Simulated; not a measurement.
# Simulated STM of Ru(0001)-(2x1)-N, fcc site

What would an STM show on Ru(0001)-(2x1)-N, fcc site at several biases?

Method: plane-wave DFT, PBEsol, built-in PAW, in the first sound run; inputs show where later runs differ.

### 1. The starting structure

The cell holds 9 atoms: 8 Ru and 1 N. Cell: a = 5.400 Å, b = 2.700 Å, c = 24.986 Å, α = 90.0°, β = 90.0°, γ = 60.0°. Vacuum lies along c.

### 2. Relaxing the slab

The structure is relaxed first, because levels and dipoles at a surface follow the positions of the outer atoms.

Contents of input.yaml:

```yaml
crystal:
  lattice:
    - [5.4, 0.0, 0.0]
    - [1.35, 2.3382685902, 0.0]
    - [0.0, 0.0, 24.9859501393]
  atoms:
    - { symbol: Ru, position: [0.33333333, 0.66666667, 0.3401911856] }
    - { symbol: Ru, position: [0.83333333, 0.66666667, 0.3401911856] }
    - { symbol: Ru, position: [0.0, 0.0, 0.4257752833] }
    - { symbol: Ru, position: [0.5, 0.0, 0.4257752833] }
    - { symbol: Ru, position: [0.33333333, 0.66666667, 0.5113593811] }
    - { symbol: Ru, position: [0.83333333, 0.66666667, 0.5113593811] }
    - { symbol: Ru, position: [0.0, 0.0, 0.5969434789] }
    - { symbol: Ru, position: [0.5, 0.0, 0.5969434789] }
    - { symbol: "N", position: [0.1666666667, 0.3333333333, 0.6598088144] }
kpoints:
  mp_grid: { grid: [6, 12, 1] }
hamiltonian:
  xc: pbesol
scf:
  occupations: { method: fermi_dirac, width: 0.1 }
  convergence: { dr2_threshold: 1.0e-08 }
efield:
  axis: 3
  dipole_correction: true
  ramp_position: 0.97
  ramp_width: 0.06
relax:
  f_tol: 0.015
  max_steps: 90
  constraints: [{ sites: [0, 1, 2, 3] }]
output:
  write_potential: true
  write_density: true
  volumetric_format: npy
```

On the command line:

```
$ dft run input.yaml --threads 4 --pin off --max-ram 6144MiB --backend cpu --events-out ev --progress --plain --runs-dir out
```

Numbers of over 12 decimals in the logs are rounded to 6 here.

Output:

```text
Engine: dft, aarch64-unknown-linux-gnu
Pseudopotentials: kind: paw
Pseudopotential: Ru, paw, valence charge 16, recommended cutoff 420 eV (normal), Ru.paw
Pseudopotential: N, paw, valence charge 5, recommended cutoff 420 eV (normal), N.paw
Functional definition: PBEsol
  exchange = pbesol_x
  correlation = pbesol_c
Crystal: 9 atoms, lattice volume = 315.489 Å³
Basis set: ecut = 420 eV, 6173 PW (Γ), exchange–correlation on 80×40×360 points (8 copies of the dense FFT grid, shifted against one another)
Bands: 80, of which v1, the nominal top of the filled ones, is band 67 counted from 1 (66 counted from 0)
Symmetry: 2 space group operations
Space group: Pm (ITA 6), of the structure as read, at distance tolerance 6.8e-5 Å
k-points: 25 of 72 (time reversal used)
Non-local potential: Ru, projectors of the file, l = 0: 3, l = 1: 2, l = 2: 2, l = 3: 1
Non-local potential: N, projectors of the file, l = 0: 2, l = 1: 2, l = 2: 1
PAW form: soft (Blöchl's): semilocal exchange-correlation on the pseudo side does not see the compensation charge
PAW frozen core: Ru, regenerated for the run's functional, and the local potential with it (the file was generated under x = pbe(κ = 0.804, μ = 0.219515), c = pbe(β = 0.066725))
PAW frozen core: N, regenerated for the run's functional, and the local potential with it (the file was generated under x = pbe(κ = 0.804, μ = 0.219515), c = pbe(β = 0.066725))
PAW one-centre angular grid: Ru, 590 points (default); XC on 64 Gauss nodes
PAW one-centre angular grid: N, 110 points (default); XC on 64 Gauss nodes
Initial density: superposition of atomic densities (neutral atoms: chi_scale 0, normalization atom), corrected by the library's trained network
Initial wavefunctions: pseudopotential atomic-orbital guess
Functional: x = pbesol(κ = 0.804, μ = 0.123457), c = pbesol(β = 0.046)
SCF iter   1: F=—  HF=-46904.883135 eV  |F-HF|=—  |Δ(HF+E_count)|=         —  Δρ=1.15e-2  dr2=2.42e0  ethr=1.77e-3  p=-0.098 e·Å  D=-5.60e-2 V/Å  ΔV_dip=1.40 eV  dr2_dipole=2.60e-1  V_vac-E_F(+/−)=6.21/4.81 eV  ⟨swp⟩=9.1  Hψ=9677  notcnv=0
efield: sawtooth ramp at fractional position 0.9700 (set: `efield.ramp_position`, or a place that a band, a saddle search or an elastic batch's reference lends), width 0.0600; the density the first Hamiltonian is built on has a dipole p = -0.098 e·Å; the dipole correction subtracts the counter field D = -5.60e-2 V/Å, which shifts the + side's vacuum level by +1.40 eV against the − side's; the planar-averaged density in the ramp window peaks in size at 1.0e-5 e/Å³
preconditioner: auto → LDOS  [metal: Δε(μ)=0.006 eV  Ē_g=4.797 eV  σ=0.100 eV  W_gap=0.02  n_scr=54 (ndim 8)  ℏωp=17.4 eV  f_vac=0.576  D(μ)=8.26/eV (n_scr^D=42)  β→1.0]
SCF iter   2: F=—  HF=-46904.813560 eV  |F-HF|=—  |Δ(HF+E_count)|=   6.96e-2  Δρ=5.63e-3  dr2=1.96e-1  ethr=1.77e-3  p=-0.136 e·Å  D=-7.80e-2 V/Å  ΔV_dip=1.95 eV  dr2_dipole=7.34e-6  V_vac-E_F(+/−)=7.05/5.11 eV  ⟨swp⟩=2.0  Hψ=2520  notcnv=0
SCF iter   3: F=—  HF=-46904.797036 eV  |F-HF|=—  |Δ(HF+E_count)|=   1.65e-2  Δρ=1.04e-3  dr2=5.75e-3  ethr=1.47e-4  p=-0.129 e·Å  D=-7.38e-2 V/Å  ΔV_dip=1.84 eV  dr2_dipole=4.26e-5  V_vac-E_F(+/−)=6.99/5.15 eV  ⟨swp⟩=2.0  Hψ=2983  notcnv=0
SCF iter   4: F=—  HF=-46904.797067 eV  |F-HF|=—  |Δ(HF+E_count)|=   3.18e-5  Δρ=2.67e-4  dr2=8.10e-4  ethr=4.32e-6  p=-0.130 e·Å  D=-7.47e-2 V/Å  ΔV_dip=1.87 eV  dr2_dipole=2.06e-6  V_vac-E_F(+/−)=7.03/5.16 eV  ⟨swp⟩=2.9  Hψ=3766  notcnv=0
SCF iter   5: F=—  HF=-46904.797023 eV  |F-HF|=—  |Δ(HF+E_count)|=   4.49e-5  Δρ=9.46e-5  dr2=4.16e-5  ethr=6.09e-7  p=-0.130 e·Å  D=-7.43e-2 V/Å  ΔV_dip=1.86 eV  dr2_dipole=7.79e-7  V_vac-E_F(+/−)=7.04/5.18 eV  ⟨swp⟩=2.2  Hψ=3008  notcnv=0
SCF iter   6: F=—  HF=-46904.797030 eV  |F-HF|=—  |Δ(HF+E_count)|=   7.77e-6  Δρ=4.30e-5  dr2=1.38e-5  ethr=3.13e-8  p=-0.129 e·Å  D=-7.42e-2 V/Å  ΔV_dip=1.85 eV  dr2_dipole=1.88e-7  V_vac-E_F(+/−)=7.04/5.19 eV  ⟨swp⟩=3.2  Hψ=4288  notcnv=0
SCF iter   7: F=—  HF=-46904.797025 eV  |F-HF|=—  |Δ(HF+E_count)|=   5.58e-6  Δρ=1.18e-5  dr2=1.12e-6  ethr=1.03e-8  p=-0.129 e·Å  D=-7.41e-2 V/Å  ΔV_dip=1.85 eV  dr2_dipole=1.28e-7  V_vac-E_F(+/−)=7.05/5.19 eV  ⟨swp⟩=2.1  Hψ=2868  notcnv=0
SCF iter   8: F=—  HF=-46904.797012 eV  |F-HF|=—  |Δ(HF+E_count)|=   1.29e-5  Δρ=5.19e-6  dr2=1.55e-7  ethr=8.46e-10  p=-0.129 e·Å  D=-7.40e-2 V/Å  ΔV_dip=1.85 eV  dr2_dipole=1.68e-8  V_vac-E_F(+/−)=7.05/5.20 eV  ⟨swp⟩=3.3  Hψ=4368  notcnv=0
SCF iter   9: F=—  HF=-46904.797012 eV  |F-HF|=—  |Δ(HF+E_count)|=   2.54e-7  Δρ=1.96e-6  dr2=1.94e-8  ethr=1.17e-10  p=-0.129 e·Å  D=-7.40e-2 V/Å  ΔV_dip=1.85 eV  dr2_dipole=7.96e-10  V_vac-E_F(+/−)=7.05/5.20 eV  ⟨swp⟩=2.7  Hψ=3679  notcnv=0
SCF iter  10: F=-46904.797012 eV  HF=-46904.797012 eV  |F-HF|=1.66e-8  |Δ(HF+E_count)|=   6.14e-8  Δρ=7.32e-7  dr2=2.43e-9  ethr=7.52e-12  p=-0.129 e·Å  D=-7.40e-2 V/Å  ΔV_dip=1.85 eV  dr2_dipole=4.22e-10  V_vac-E_F(+/−)=7.05/5.20 eV  ⟨swp⟩=10.8  Hψ=14882  notcnv=0
SCF 1 converged in 10 iterations: F = -46904.797012 eV  dr2 = 2.43e-9
  greatest PAW one-centre occupation: 0.999 electrons in one spin orbital (limit 2), on the Ru atom at site 0 (counted from 0), in its partial waves of l = 0
relax step   1: F+E_penalty+E_count = -46904.79701225 eV  Δ(F+E_penalty+E_count) = +0.000e0 eV  max|allowed force component| = 4.521e0 eV/Å  Δτ_max = 0.0000 Å  (10 SCF iters, accepted)
Initial density: handed on by an earlier stage of this run
Initial wavefunctions: those handed on with the density
iter 1 solved again at ethr=6.73e-4 eV; its pass at ethr=3.10e-3 eV (dr2=8.95e-1 eV) is discarded
SCF iter   1: F=—  HF=-46905.872266 eV  |F-HF|=—  |Δ(HF+E_count)|=         —  Δρ=1.50e-2  dr2=9.39e-1  ethr=6.73e-4  p=-0.129 e·Å  D=-7.40e-2 V/Å  ΔV_dip=1.85 eV  dr2_dipole=6.67e-2  V_vac-E_F(+/−)=7.04/5.20 eV  ⟨swp⟩=1.9  Hψ=6895  notcnv=0
efield: sawtooth ramp at fractional position 0.9700 (set: `efield.ramp_position`, or a place that a band, a saddle search or an elastic batch's reference lends), width 0.0600; the density the first Hamiltonian is built on has a dipole p = -0.129 e·Å; the dipole correction subtracts the counter field D = -7.40e-2 V/Å, which shifts the + side's vacuum level by +1.85 eV against the − side's; the planar-averaged density in the ramp window peaks in size at 1.2e-6 e/Å³
preconditioner: auto → LDOS  [metal: Δε(μ)=0.014 eV  Ē_g=4.924 eV  σ=0.100 eV  W_gap=0.03  n_scr=54 (ndim 8)  ℏωp=17.4 eV  f_vac=0.578  D(μ)=8.90/eV (n_scr^D=46)  β→1.0]
[...]
relax step   5: F+E_penalty+E_count = -46906.04999129 eV  Δ(F+E_penalty+E_count) = +2.759e-2 eV  max|allowed force component| = 1.829e0 eV/Å  Δτ_max = 0.1944 Å  (10 SCF iters, rejected (line search))
relax step   6: F+E_penalty+E_count = -46906.14168544 eV  Δ(F+E_penalty+E_count) = -6.410e-2 eV  max|allowed force component| = 3.284e-1 eV/Å  Δτ_max = 0.0928 Å  (9 SCF iters, accepted)
relax step   7: F+E_penalty+E_count = -46906.16667180 eV  Δ(F+E_penalty+E_count) = -2.499e-2 eV  max|allowed force component| = 2.611e-1 eV/Å  Δτ_max = 0.1000 Å  (9 SCF iters, accepted)
relax step   8: F+E_penalty+E_count = -46906.16549968 eV  Δ(F+E_penalty+E_count) = +1.172e-3 eV  max|allowed force component| = 5.103e-1 eV/Å  Δτ_max = 0.1427 Å  (9 SCF iters, rejected (line search))
relax step   9: F+E_penalty+E_count = -46906.18113611 eV  Δ(F+E_penalty+E_count) = -1.446e-2 eV  max|allowed force component| = 7.669e-2 eV/Å  Δτ_max = 0.0695 Å  (9 SCF iters, accepted)
relax step  10: F+E_penalty+E_count = -46906.18541304 eV  Δ(F+E_penalty+E_count) = -4.277e-3 eV  max|allowed force component| = 1.054e-1 eV/Å  Δτ_max = 0.0750 Å  (9 SCF iters, accepted)
relax step  11: F+E_penalty+E_count = -46906.18594832 eV  Δ(F+E_penalty+E_count) = -5.353e-4 eV  max|allowed force component| = 7.558e-2 eV/Å  Δτ_max = 0.0628 Å  (9 SCF iters, accepted)
relax step  12: F+E_penalty+E_count = -46906.18709033 eV  Δ(F+E_penalty+E_count) = -1.142e-3 eV  max|allowed force component| = 3.795e-2 eV/Å  Δτ_max = 0.0108 Å  (7 SCF iters, accepted)
SCF iter   1: F=—  HF=-46906.187415 eV  |F-HF|=—  |Δ(HF+E_count)|=         —  Δρ=5.57e-4  dr2=5.54e-4  ethr=6.59e-6  p=-0.045 e·Å  D=-2.58e-2 V/Å  ΔV_dip=0.65 eV  dr2_dipole=4.21e-6  V_vac-E_F(+/−)=5.87/5.23 eV  ⟨swp⟩=2.0  Hψ=3617  notcnv=0  defer=4
efield: sawtooth ramp at fractional position 0.9700 (set: `efield.ramp_position`, or a place that a band, a saddle search or an elastic batch's reference lends), width 0.0600; the density the first Hamiltonian is built on has a dipole p = -0.045 e·Å; the dipole correction subtracts the counter field D = -2.58e-2 V/Å, which shifts the + side's vacuum level by +0.65 eV against the − side's; the planar-averaged density in the ramp window peaks in size at 1.5e-6 e/Å³
preconditioner: auto → LDOS  [metal: Δε(μ)=0.023 eV  Ē_g=5.118 eV  σ=0.100 eV  W_gap=0.06  n_scr=54 (ndim 8)  ℏωp=17.4 eV  f_vac=0.583  D(μ)=7.64/eV (n_scr^D=42)  β→1.0]
SCF iter   2: F=—  HF=-46906.187261 eV  |F-HF|=—  |Δ(HF+E_count)|=   1.55e-4  Δρ=2.48e-4  dr2=1.76e-4  ethr=4.16e-7  p=-0.045 e·Å  D=-2.58e-2 V/Å  ΔV_dip=0.65 eV  dr2_dipole=6.89e-8  V_vac-E_F(+/−)=5.87/5.23 eV  ⟨swp⟩=3.0  Hψ=4672  notcnv=0  defer=4
SCF iter   3: F=—  HF=-46906.187199 eV  |F-HF|=—  |Δ(HF+E_count)|=   6.17e-5  Δρ=5.35e-5  dr2=7.80e-6  ethr=1.32e-7  p=-0.045 e·Å  D=-2.58e-2 V/Å  ΔV_dip=0.65 eV  dr2_dipole=7.54e-8  V_vac-E_F(+/−)=5.87/5.23 eV  ⟨swp⟩=2.2  Hψ=3480  notcnv=0  defer=4
SCF iter   4: F=—  HF=-46906.187180 eV  |F-HF|=—  |Δ(HF+E_count)|=   1.86e-5  Δρ=1.22e-5  dr2=8.67e-7  ethr=5.86e-9  p=-0.045 e·Å  D=-2.58e-2 V/Å  ΔV_dip=0.65 eV  dr2_dipole=1.08e-8  V_vac-E_F(+/−)=5.87/5.23 eV  ⟨swp⟩=3.0  Hψ=4439  notcnv=0  defer=4
SCF iter   5: F=—  HF=-46906.187180 eV  |F-HF|=—  |Δ(HF+E_count)|=   2.20e-8  Δρ=4.10e-6  dr2=6.97e-8  ethr=6.52e-10  p=-0.045 e·Å  D=-2.58e-2 V/Å  ΔV_dip=0.65 eV  dr2_dipole=2.38e-9  V_vac-E_F(+/−)=5.87/5.23 eV  ⟨swp⟩=2.2  Hψ=3268  notcnv=0  defer=4
SCF iter   6: F=-46906.187181 eV  HF=-46906.187181 eV  |F-HF|=3.58e-8  |Δ(HF+E_count)|=   8.19e-8  Δρ=1.50e-6  dr2=8.14e-9  ethr=7.52e-12  p=-0.045 e·Å  D=-2.58e-2 V/Å  ΔV_dip=0.65 eV  dr2_dipole=9.66e-10  V_vac-E_F(+/−)=5.87/5.23 eV  ⟨swp⟩=11.7  Hψ=16194  notcnv=0
SCF 13 converged in 6 iterations: F = -46906.187181 eV  dr2 = 8.14e-9
relax step  13: F+E_penalty+E_count = -46906.18718059 eV  Δ(F+E_penalty+E_count) = -9.026e-5 eV  max|allowed force component| = 6.441e-3 eV/Å  Δτ_max = 0.0088 Å  (6 SCF iters, accepted)
NSCF: frozen V_eff on 25 k-points
the band table was solved once a step of the walk had ended and its energy, with any forces and stress, was formed, with the checks that follow a solve (8951 applications of the Hamiltonian). They found nothing against the state; the energy, forces and stress were not computed again (output.eigenvalues in the input reference)
WARN: The output density's exchange-correlation potential varies sharply where the density is thin. Do not read a vacuum level from v_tot or v_xc, or from such a field of the output density. On a cell that repeats whose density bears no net charge and no dipole along the vacuum's axis use v_es (v_loc + v_h of the components); under efield.dipole_correction with no amplitude use v_es + v_field, which holds any externa [...]
SCF converged after 6 iterations
Free energy (F): -46906.187181 eV
Harris-Foulkes:  -46906.187181 eV  (|F-HF|=3.58e-8)
Internal energy: -46905.929122 eV  (E = F + TS)
E sigma→0 (E₀):  -46906.058151 eV
Entropy (-TS):   -0.258059 eV (-28.673 meV/atom)
Fermi energy:    4.779018 eV
Dipole field:    D = -0.025870 V/Å  (p = -0.045104 e·Å, saw-weighted, corrected)
Work function:   Φ+ = 5.8733 eV   Φ− = 5.2270 eV
Levels:          The Fermi level and band energies are counted from a zero that moves with the ramp; work functions are not
--- Per-component energies (eV) ---
  E_band       = -2837.670996
  E_kinetic    = 4235.585220
  E_local      = -233893.860505  (includes V_loc(G=0)·N_el)
  E_nonlocal   = 2807.898634
  E_hartree    = 113895.655921
  E_xc         = -1569.395561
  E_vxc        = -1977.479547  (∫ρ·V_xc dr)
  E_paw        = -27318.179301  (= ΣΔE_a)
  E_vpaw       = -1798.983016  (= ΣTr[D̂ρ^β])
  E_aug_tail   = -0.001561  (compensation charges beyond the density's cutoff)
  E_efield     = 0.000583  (sawtooth field / dipole correction)
  E_vefield    = -2.155441  (∫n·V_field dr)
  E_ewald      = 94934.312981
  E_core_change = 2.054467  (= ΣΔE_core)
  E_smearing   = -0.258059  (= −TS)
  E_closure    = 0.000000  (closes the sum)
  Σ components = -46906.187181   (vs F -46906.187181, Δ=0.00e0)
--- Forces (eV/Å), atoms counted from 1 ---
  atom   1  Ru    -0.03975380     0.02295187     0.95063836
  atom   2  Ru     0.12085609    -0.06977630     0.96346768
  atom   3  Ru    -0.16916605     0.09766806    -1.18109366
  atom   4  Ru     0.09424517    -0.05441248    -0.73465091
  atom   5  Ru    -0.00457766     0.00264291    -0.00027696
  atom   6  Ru    -0.00317453     0.00183282    -0.00459245
  atom   7  Ru    -0.00071426     0.00041238    -0.00013687
  atom   8  Ru     0.00261631    -0.00151052     0.00022432
  atom   9  N     -0.00036003     0.00020786     0.00644142
  max |Σ_I F_I| component: 2.88e-5 eV/Å
--- Band table (eV; the first three rows and the last of 25) ---
  k-point 0: bands = [... 63 lower, 4.2499, 4.3584, 4.6982, 5.1716, 5.2984, 5.3776, 5.4981, 5.7894, ... 9 higher]
  k-point 1: bands = [... 63 lower, 3.9967, 4.2912, 4.4906, 4.6987, 4.9112, 5.1850, 5.3314, 5.5936, ... 9 higher]
  k-point 2: bands = [... 63 lower, 3.7058, 3.8471, 3.9550, 4.2005, 4.4467, 4.8898, 5.1481, 5.2522, ... 9 higher]
  k-point 24: bands = [... 63 lower, 4.4427, 4.5567, 4.9081, 4.9309, 5.4471, 5.5267, 5.7337, 6.0866, ... 9 higher]
--- Relaxed structure (13 steps of the walk, 11 accepted, 0 SCFs on fresh bases) ---
  F+E_penalty+E_count = -46906.18718059 eV   max|allowed force component| = 6.441e-3 eV/Å
  atoms:
    - { symbol: Ru, position: [0.33333333, 0.66666667, 0.340191] }
    - { symbol: Ru, position: [0.833333, 0.66666667, 0.340191] }
    - { symbol: Ru, position: [0.0, 0.0, 0.4257752833] }
    - { symbol: Ru, position: [0.5, 0.0, 0.4257752833] }
    - { symbol: Ru, position: [0.323702, 0.676298, 0.508139] }
    - { symbol: Ru, position: [0.834804, 0.665196, 0.510608] }
    - { symbol: Ru, position: [-0.088004, 0.088004, 0.602640] }
    - { symbol: Ru, position: [0.444948, 0.055052, 0.594378] }
    - { symbol: N, position: [0.137883, 0.362117, 0.640079] }
```

It took 4.2 min on 4 threads of Arm Neoverse V1, shared host; peak memory 1.1 GiB; 16 min of CPU time.

This run has no spin polarisation although its electron count is odd.

Relaxation path:

| step | energy less that of the first step (eV) | largest force component (eV/Å) |
| --- | --- | --- |
| 1 | 0.0000 | 4.5207 |
| 2 | -0.9654 | 2.4789 |
| 3 | -1.2082 | 0.9338 |
| 4 | -1.2806 | 0.6011 |
| 5 | -1.2530 | 1.8288 |
| 6 | -1.3447 | 0.3284 |
| 7 | -1.3697 | 0.2611 |
| 8 | -1.3685 | 0.5103 |
| 9 | -1.3841 | 0.0767 |
| 10 | -1.3884 | 0.1054 |
| 11 | -1.3889 | 0.0756 |
| 12 | -1.3901 | 0.0379 |
| 13 | -1.3902 | 0.0064 |

Relaxation steps 5, 8 were tried and not accepted.

The run keeps the 2 symmetry operations that it works with, so distortions that break them were not tested.

The atoms that moved most (Å):

```csv
atom,dx,dy,dz,length
N9,-0.117,0.067,-0.493,0.511
Ru7,-0.356,0.206,0.142,0.435
Ru8,-0.223,0.129,-0.064,0.265
Ru5,-0.039,0.023,-0.080,0.092
Ru6,0.006,-0.003,-0.019,0.020
```

Final coordinates:

```
Ru N
1.0
     5.40000    0.00000    0.00000
     1.35000    2.33827    0.00000
     0.00000    0.00000   24.98595
Ru N
8 1
Direct
  0.33333 0.66667 0.34019
  0.83333 0.66667 0.34019
  0.00000 0.00000 0.42578
  0.50000 0.00000 0.42578
  0.32370 0.67630 0.50814
  0.83480 0.66520 0.51061
  0.91200 0.08800 0.60264
  0.44495 0.05505 0.59438
  0.13788 0.36212 0.64008
```

Numbers from this step:

- energy at zero smearing: -46906.0582 eV
- work function, upper face: 5.873 eV
- work function, lower face: 5.227 eV
- dipole along the normal: -0.04510 e·Å
- step between the vacuum levels: 0.6464 eV

The relaxation took 13 steps and lowered the energy by 1.4 eV; the largest force on the free atoms ends at 0.0064 eV/Å.

The work function of the upper face is 5.87 eV.

(Part 1 of 3 ends here.)

[Logs are printed without paths, hosts, clocks, repeated set-up lines and the standing remarks that a program may print on its own settings, such as how far it seeks lower states.]

[Hosts, paths, dates, database ids (printed as entryN), source tags and the programs' standing remarks are cut or masked in the printed files.]
